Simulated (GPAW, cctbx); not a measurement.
# How far are the atoms of BaMn3 from free atoms?

Question: by how much does bonding change the X-ray structure factors of BaMn3, and what does a routine refinement make of it?

The cell comes from substitution in a known structure type and wasn't matched to any measured phase. All numbers below are calculated.

## 1. Find the equilibrium geometry

The density hangs on the geometry, so cell and atoms are relaxed first, with the symmetry held. The cutoff is set higher than for the density because stress converges slowly with plane waves.

Settings: GPAW 26.7.0, PBE, 570 eV, 4×4×4 k-points, Fermi–Dirac width 0.1 eV, spin-polarised, BFGS to 0.03 eV/Å.

```text
cell
1.0
     4.454000000    0.000000000    0.000000000
     0.000000000    4.454000000    0.000000000
     0.000000000    0.000000000    4.454000000
Ba Mn
1 3
Direct
0.000000000 0.000000000 0.000000000
0.500000000 0.500000000 0.000000000
0.500000000 0.000000000 0.500000000
0.000000000 0.500000000 0.500000000
```

```console
$ OMP_NUM_THREADS=1 mpirun -n 4 gpaw python run.py > gpaw.log
```

```text
BFGS:    0      -26.764558        0.341037
BFGS:    1      -26.769399        0.322896
BFGS:    2      -26.808918        0.021870
cell  4.3532 4.3532 4.3532  90.00 90.00 90.00
volume 82.493 A^3, largest force 0.000 eV/A, largest stress 0.17 GPa
```

After 2 steps the volume has changed by -6.6 % and the energy by -0.044 eV; the largest stress left is 0.17 GPa. It took 44 s on 4 cores of Intel(R) Xeon(R) Platinum 8488C (Sapphire Rapids) (shared host), peak memory 0.93 GiB.

Relaxed structure: Pm-3m (no. 221), a = 4.3532 Å, b = 4.3532 Å, c = 4.3532 Å, α = 90.00°, β = 90.00°, γ = 90.00°.

```
atom  mult.    x    y  z
 Ba1      1    0    0  0
 Mn1      3  1/2  1/2  0
```

## 2. The all-electron density

X-rays see the whole electron density, so the PAW density is rebuilt with its core regions. Subtracting spherical free atoms from the same code cancels the cores and leaves the deformation density Δρ, the part due to bonding.

Settings: PBE, 450 eV, 6×6×6 k-points, Fermi–Dirac width 0.1 eV, spin-polarised; primitive cell of 4 atoms.

```console
$ OMP_NUM_THREADS=1 mpirun -n 4 gpaw python run.py > gpaw.log
```

```text
|iter:   1|       0s |  -26.154340 | +0.43 |       | +12.0633|
|iter:   2|       2s |  -26.586322 | -1.05 | -1.15 | +11.9860|
|iter:   3|       5s |  -26.594107 | -2.42 | -1.30 | +11.8085|
...
|iter:  11|      24s |  -26.779675c| -6.70 | -3.90 | +10.4732|
|iter:  12|      26s |  -26.779662c| -7.18 | -4.24c| +10.4739|
|iter:  13|      28s |  -26.779663c| -8.28c| -5.19c| +10.4738|
```

```text
grid (48, 48, 48)  electrons 131.000  moved by bonding 0.480 e
deformation density beyond 0.5 A of the nuclei: max 0.106, min -0.066 e/A^3
atom        x       y       z   Voronoi charge  moment
Ba1    0.0000  0.0000  0.0000     -0.030      -0.02
Mn2    0.5000  0.5000  0.0000      0.010       3.38
Mn3    0.5000  0.0000  0.5000      0.010       3.38
Mn4    0.0000  0.5000  0.5000      0.010       3.38
mean inner potential of superposed free atoms 22.353 V
total magnetic moment 10.474 muB
```

Deformation density in a plane through the shortest contact of the Ba atom at the origin, in 0.01 e/Å³ (clipped at ±99); x from -1.6 to 4.7 Å, y from 2.4 down to -2.4 Å:

```text
  0  -1  -2   0   1  -1  -1   0   0   1  -2  -5  -4   0   1   0
  0   0  -1  -2  -2  -1   0   0   0   0   1   1   1   1   0   0
  0   0   0   0   0   0   0   0   0   0   0   0   0   0   0   0
  0   0   0   1   1   1   0   0   0   0  -1  -2  -1   0   0   0
  0   0   0  -2  -3  -1   1   0   0  -1  -2  -2  -2  -1   0   0
  0   1  -2  -4   .  -5   0   1  -1  -2   4   .   5  -2  -1   0
  0   1  -3   .   .  -3  -1   1  -1  -3   1   .   .  -1  -2   0
  0   1  -2  -4   .  -5   0   1  -1  -2   4   .   5  -2  -1   0
  0   0   0  -2  -3  -1   1   0   0  -1  -2  -2  -2  -1   0   0
  0   0   0   1   1   1   0   0   0   0  -1  -2  -1   0   0   0
  0   0   0   0   0   0   0   0   0   0   0   0   0   0   0   0
  0   0  -1  -2  -2  -1   0   0   0   0   1   1   1   1   0   0
  0  -1  -2   0   1  -1  -1   0   0   1  -2  -5  -4   0   1   0
```

Atoms in or within 0.15 Å of the plane: Ba (0.0, 0.0), Mn (3.1, 0.0) Å. Dots mark points within about 0.45 Å of a nucleus; large values next to them are atomic features.

Ba gains most (-0.03 e) and Mn loses most (+0.01 e), which isn't the order of electronegativity: valence and coordination count too, and Voronoi cells cut space at the midplane whatever the atoms' sizes. Along the shortest contact from the Ba atom at the map's origin, Ba–Mn at 3.08 Å, Δρ is 0.00 e/Å³ at the midpoint and highest, +0.02, 2.49 Å from Ba (points within 0.5 Å of a nucleus left out): little piles up between the atoms, as is usual in a metallic crystal, which this run finds. At the midpoints of other shortest contacts it is +0.01 (Mn–Mn, 3.08 Å) e/Å³. Point values carry grid noise of about 0.01 e/Å³. The cell's moment is 10.47 μB; the largest inside an atomic sphere is 3.38 μB. The run needed 13 iterations, 44 s.

## 3. Structure factors

The Fourier components of Δρ, added to those of the free atoms, give the static X-ray structure factors; the Mott–Bethe relation turns them into the Fourier components V of the potential that fast electrons feel.

```text
static structure factors of the conventional cell: F in electrons, V (Mott-Bethe) in volts
   h  k  l      d  |F| table  |F| free   |F| DFT   change   |V| free  |V| DFT  change %
   0  1  0  4.3532    28.078    28.113    28.122    0.008     3.039    3.031     -0.3
   0  1  1  3.0782    26.719    26.762    26.667   -0.095     2.231    2.281      2.2
   1  1  1  2.5133   101.814   101.582   101.612    0.030    10.325   10.314     -0.1
   0  2  0  2.1766    96.774    96.512    96.479   -0.033     9.078    9.087      0.1
   0  2  1  1.9468    23.888    24.015    23.954   -0.060     1.471    1.484      0.9
   1  2  1  1.7772    23.243    23.355    23.290   -0.066     1.342    1.353      0.9
   0  2  2  1.5391    82.487    82.353    82.506    0.153     6.403    6.383     -0.3
   1  2  2  1.4511    21.828    21.876    21.773   -0.103     1.067    1.079      1.1
   0  3  0  1.4511    21.828    21.876    21.811   -0.065     1.067    1.075      0.7
   0  3  1  1.3766    21.467    21.496    21.442   -0.055     1.001    1.006      0.6
   1  3  1  1.3125    75.206    75.144    75.226    0.082     5.346    5.339     -0.1
   2  2  2  1.2567    73.176    73.131    73.240    0.109     5.078    5.068     -0.2
   0  3  2  1.2074    20.554    20.548    20.555    0.006     0.847    0.846     -0.1
   1  3  2  1.1634    20.286    20.275    20.293    0.019     0.807    0.805     -0.2
```

The largest X-ray change is +0.15 e on 022, 0.2 % of |F|. For electrons V goes as (Z − F)/g², so a change of F counts against Z − F, which is small at low angle and wherever the atoms' terms cancel: |V| of 011 moves by +2.2 % (2.23 to 2.28 V) against -0.4 % in |F|. The last three rows still change by up to 0.11 e, so the effect has not died out in this range. The tabulated Hartree–Fock atoms differ from the free DFT atoms by up to 0.26 e, so the choice of reference atom matters too.

## 4. What a spherical-atom refinement makes of it

Routine crystallography fits spherical atoms. To see the bias, intensities are simulated from tabulated atoms plus the DFT change ΔF, so that bonding alone can misfit (3790 reflections of the full sphere, merged to the counts below, to 0.45 Å, 1 % proportional noise plus counting noise, assumed isotropic U as listed, Δρ smeared by the mean U) and refined with cctbx over different ranges.

| range | data | R1 | GooF | U Ba1 (true 0.0032) | U Mn1 (true 0.0044) | largest shift (Å) | Δρ max, min (e/Å³) |
| --- | --- | --- | --- | --- | --- | --- | --- |
| all data | 129 | 0.0022 | 1.12 | 0.0032 | 0.0044 | 0.0000 | 0.22, -0.23 |
| low resolution, d > 0.84 | 28 | 0.0019 | 1.22 | 0.0031 | 0.0043 | 0.0000 | 0.07, -0.10 |
| high order, d < 0.75 | 93 | 0.0023 | 1.02 | 0.0032 | 0.0044 | 0.0000 | 0.18, -0.18 |
| occupancies free, d > 0.7 | 44 | 0.0020 | 1.31 | 0.0032 | 0.0046 | 0.0000 | 0.07, -0.16 |

With all data GooF is 1.12, so at this noise the bonding hardly shows; the top residual peak lies 0.30 Å from Mn and 2.87 Å from Mn. No U is off by more than 3 s.u. at low resolution. Symmetry fixes every coordinate, so the shifts are zero by construction. With Ba1 held at 1 and the scale free, the other occupancies refine to Mn1 1.004(0.002), within three s.u. of full.

## 5. Answer

Bonding moves 0.48 e in the primitive cell of BaMn3 and changes the structure factors of the conventional cell in the table above by at most 0.15 e (022, 0.2 %), and among reflections above 2 % of the strongest by up to 0.5 % (122). The shortest bond, Ba–Mn, has Δρ = 0.00 e/Å³ at its midpoint, with no localised bond charge. With all data GooF is 1.12, so at this noise the bonding hardly shows. Limits: static density, frozen cores, no spin–orbit coupling; a ferromagnetic start is the only order tried, and the real ground state may be antiferromagnetic or insulating.

[Outputs are excerpts: Python notices, other lines and further rows are left out; steps that failed or that the build refused (PBEsol, TPSS) are not shown.]

[Logs are printed without paths, hosts, clocks, repeated set-up lines and the standing remarks that a program may print on its own settings, such as how far it seeks lower states.]
